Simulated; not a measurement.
## F-AlN-H chair under honeycomb BP, AA: dipole of the cell against applied field, fitted and tested on a withheld row

System: F-AlN-H chair under honeycomb BP, AA, 1 H, 1 N, 1 Al, 1 F, 1 P and 1 B in the cell. Cell as run: a = 3.182, b = 3.182, c = 24.481 Å, angles 90.0, 90.0, 120.0°, 6 atoms. From the study “Stack of F-AlN-H chair under honeycomb BP, unshifted in a perpendicular field”.

Method: plane-wave DFT, PBE-D3(BJ), built-in PAW; response to a field along the normal, atoms held. There is no gap over 0.03 eV, with or without the field.

Results; the value marked ? is withheld:

```
applied field (V/Å)  dipole of the cell (e·Å)
               -0.3                   -0.3171
               -0.1                   -0.2183
                  0                   -0.1654
                0.1                         ?
                0.5                    0.1183
```

**Question.** Choose a law, fit it, and give the withheld dipole of the cell (applied field = 0.1 V/Å).

**Law.** In a weak field the induced dipole is proportional to the field, so the points should lie on a straight line whose intercept is the permanent dipole. In symbols, p = c0 + c1 F, with dipole of the cell in e·Å.

**Fit.** Least squares on 4 rows: the means are 0.025 for F and -0.145625 for the value; the sums about the means are Sxx = 0.3475 and Sxy = 0.190672. So c1 = Sxy/Sxx = 0.548698 and c0 = -0.145625 − c1 × 0.025 = -0.159342.

```
applied field (V/Å)  computed       fit  computed − fit
               -0.3   -0.3171  -0.32395         0.00685
               -0.1   -0.2183  -0.21421        -0.00409
                  0   -0.1654  -0.15934        -0.00606
                0.5    0.1183   0.11501         0.00329
```

The slope, 0.549 e Å²/V, is the response of the cell; times 14.40 eV Å it is a polarisability volume α of 7.9 Å³. Over the cell's area of 8.769 Å², 4πα/A = 11.3 Å, which in a slab model is d (1 − 1/ε).

**Prediction.** At applied field = 0.1 V/Å the law predicts -0.10447 e·Å. The computed value is -0.1106 e·Å, 0.00613 below the prediction (5.9 % of it). The row lies between fitted rows, so this is an interpolation. The miss is about equal to the rms residual of the fit, 0.00527.

Measured cost of this study's runs, whether or not they are used above (PBE-D3(BJ), AlBPHNF, 6 atoms, k-mesh 18×18×1, cutoff 420 eV), all on 2 threads of Arm Neoverse N1, shared host:

| run | runs | wall time |
| --- | --- | --- |
| SCF, bands and DOS | 2 | 1.8 to 2 min each |
| SCF and bands | 3 | 48 to 57 s each |

[Logs are printed without paths, hosts, clocks, repeated set-up lines and the standing remarks that a program may print on its own settings, such as how far it seeks lower states.]

[Hosts, paths, dates, database ids (printed as entryN), source tags and the programs' standing remarks are cut or masked in the printed files.]

[Maps of the electrostatic potential energy from the program leave out the sawtooth potential of an applied field or a dipole correction, so their vacuum need not be flat; planar profiles and work functions include it.]
